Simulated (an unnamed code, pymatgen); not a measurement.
# Powder patterns of InH₂O₂ with pymatgen

Aim: the powder lines of InH2O2, from the structure by a short script. A made-up structure: cell and coordinates come from a PBE relaxation of a made-up starting structure.

Library: pymatgen 2026.9.24; kinematic powder X-ray diffraction, neutral independent atoms without anomalous dispersion, Lorentz-polarisation factor of an unpolarised beam without monochromator.

## Run 1: X-rays of λ = 0.3542 Å

File sample.cif:

```cif
data_sample
_cell_length_a 3.74481
_cell_length_b 3.74481
_cell_length_c 5.13907
_cell_angle_alpha 90.0000
_cell_angle_beta 90.0000
_cell_angle_gamma 120.0000
_space_group_name_H-M_alt 'P-3m1'
_space_group_IT_number 164
loop_
_space_group_symop_operation_xyz
  'x,y,z'
  '-x,-y,-z'
  '-y,x-y,z'
  'y,-x+y,-z'
  '-x+y,-x,z'
  'x-y,x,-z'
  'y,x,-z'
  '-y,-x,z'
  'x-y,-y,-z'
  '-x+y,y,z'
  '-x,-x+y,-z'
  'x,x-y,z'
loop_
_atom_site_label
_atom_site_type_symbol
_atom_site_fract_x
_atom_site_fract_y
_atom_site_fract_z
_atom_site_occupancy
  In1 In 0.000000 0.000000 0.000000 1
  O1 O 0.666667 0.333333 0.78819 1
  H1 H 0.666667 0.333333 0.59709 1
```

Contents of run.py:

```python
from pymatgen.analysis.diffraction.xrd import XRDCalculator
from pymatgen.core import Structure

s = Structure.from_file("sample.cif")
print(s.composition.formula, "|", len(s), "sites | density %.3f g/cm^3" % s.density)
calc = XRDCalculator(wavelength=0.3542, debye_waller_factors={"In": 0.32, "O": 0.62, "H": 0.82})
pat = calc.get_pattern(s, two_theta_range=(2, 14))
from math import pi
print("  2theta        Q        d        I  hkl")
for tt, d, i, hkls in zip(pat.x, pat.d_hkls, pat.y, pat.hkls):
    if i >= 1:
        print(f"{tt:8.3f} {2 * pi / d:8.4f} {d:8.4f} {i:8.2f}  " + " ".join("(" + " ".join(map(str, h["hkl"])) + ")x%d" % h["multiplicity"] for h in hkls))
```

```console
$ python run.py
```

```text
In1 H2 O2 | 5 sites | density 3.960 g/cm^3
  2theta        Q        d        I  hkl
   3.950   1.2226   5.1391    80.77  (0 0 0 1)x2
   6.261   1.9374   3.2431    52.31  (1 0 -1 0)x6
   7.405   2.2909   2.7426   100.00  (1 0 -1 1)x12
   7.904   2.4453   2.5695     7.92  (0 0 0 2)x2
  10.090   3.1197   2.0140    52.62  (1 0 -1 2)x12
  10.855   3.3557   1.8724    27.46  (2 -1 -1 0)x6
  11.555   3.5715   1.7593    31.04  (2 -1 -1 1)x12
  11.868   3.6679   1.7130     3.14  (0 0 0 3)x2
  12.540   3.8748   1.6216     8.54  (2 0 -2 0)x6
  13.152   4.0631   1.5464    19.03  (2 0 -2 1)x12
  13.429   4.1481   1.5147    20.88  (1 0 -1 3)x12
  13.442   4.1521   1.5133    11.65  (2 -1 -1 2)x12
```

Run time: 1.1 s on 4 threads of Arm Neoverse V2, on a shared host, peak memory 0.21 GiB.

12 lines are printed; the strongest is 011 at 7.41° (d = 2.743 Å).

## Run 2: X-rays of λ = 0.3542 Å, another structure (CdHCl, P4/nmm)

File run.py:

```python
from pymatgen.analysis.diffraction.xrd import XRDCalculator
from pymatgen.core import Lattice, Structure

s = Structure.from_spacegroup(
    "P4/nmm", Lattice.tetragonal(3.52438, 8.95293),
    ["Cd", "Cl", "H"],
    [[0.5, 0, 0.85821],
     [0.5, 0, 0.29751],
     [0.5, 0.5, 0]], tol=1e-3)
print(s.composition.formula, "|", len(s), "sites | density %.3f g/cm^3" % s.density)
calc = XRDCalculator(wavelength=0.3542, debye_waller_factors={"Cd": 0.37, "Cl": 0.5, "H": 0.82})
pat = calc.get_pattern(s, two_theta_range=(2, 14))
from math import pi
print("  2theta        Q        d        I  hkl")
for tt, d, i, hkls in zip(pat.x, pat.d_hkls, pat.y, pat.hkls):
    if i >= 1:
        print(f"{tt:8.3f} {2 * pi / d:8.4f} {d:8.4f} {i:8.2f}  " + " ".join("(" + " ".join(map(str, h["hkl"])) + ")x%d" % h["multiplicity"] for h in hkls))
```

```console
$ python run.py
```

```text
Cd2 H2 Cl2 | 6 sites | density 4.446 g/cm^3
  2theta        Q        d        I  hkl
   2.267   0.7018   8.9529    82.09  (0 0 1)x2
   4.535   1.4036   4.4765    13.39  (0 0 2)x2
   6.191   1.9159   3.2794    25.43  (1 0 1)x8
   6.804   2.1054   2.9843     9.05  (0 0 3)x2
   7.334   2.2690   2.7691   100.00  (1 0 2)x8
   8.150   2.5212   2.4921    47.62  (1 1 0)x4
   8.461   2.6171   2.4008    14.32  (1 1 1)x8
   8.920   2.7588   2.2775    18.20  (1 0 3)x8
   9.077   2.8072   2.2382     6.63  (0 0 4)x2
   9.331   2.8856   2.1774     8.52  (1 1 2)x8
  10.625   3.2847   1.9129    12.24  (1 1 3)x8
  10.757   3.3255   1.8894    11.97  (1 0 4)x8
  11.352   3.5090   1.7906     1.57  (0 0 5)x2
  11.536   3.5656   1.7622    17.61  (2 0 0)x4
  11.758   3.6340   1.7290     6.05  (2 0 1)x8
  12.210   3.7732   1.6652    11.71  (1 1 4)x8
  12.401   3.8319   1.6397     3.21  (2 0 2)x8
  12.739   3.9359   1.5964    15.09  (1 0 5)x8
  13.102   4.0477   1.5523     7.28  (2 1 1)x16
  13.405   4.1408   1.5174     5.82  (2 0 3)x8
  13.633   4.2108   1.4922     1.35  (0 0 6)x2
  13.683   4.2263   1.4867    31.65  (2 1 2)x16
  13.991   4.3209   1.4542     3.33  (1 1 5)x8
```

It took 1.1 s on 4 threads of Arm Neoverse V2, with other jobs on the host, peak memory 0.21 GiB.

23 lines are printed; the strongest is 102 at 7.33° (d = 2.769 Å).

**Reading.** The cell of run 1 is trigonal, P-3m1. In the true structure no condition holds for general hkl: the lattice is primitive. The space group sets no further condition on zones or rows. Absences alone leave P3, P-3, P312, P321, P3m1, P31m, P-31m, P-3m1, P6, P-6, P6/m, P622, P6mm, P-6m2, P-62m and P6/mmm; intensities must choose among them. pymatgen writes hexagonal indices with four numbers and prints one member of each family of equal d, which need not be the member that the centring allows; its multiplicities count absent members too.

[Logs are printed without paths, hosts, clocks, repeated set-up lines and the standing remarks that a program may print on its own settings, such as how far it seeks lower states.]

[A formula made up here can match a known compound.]
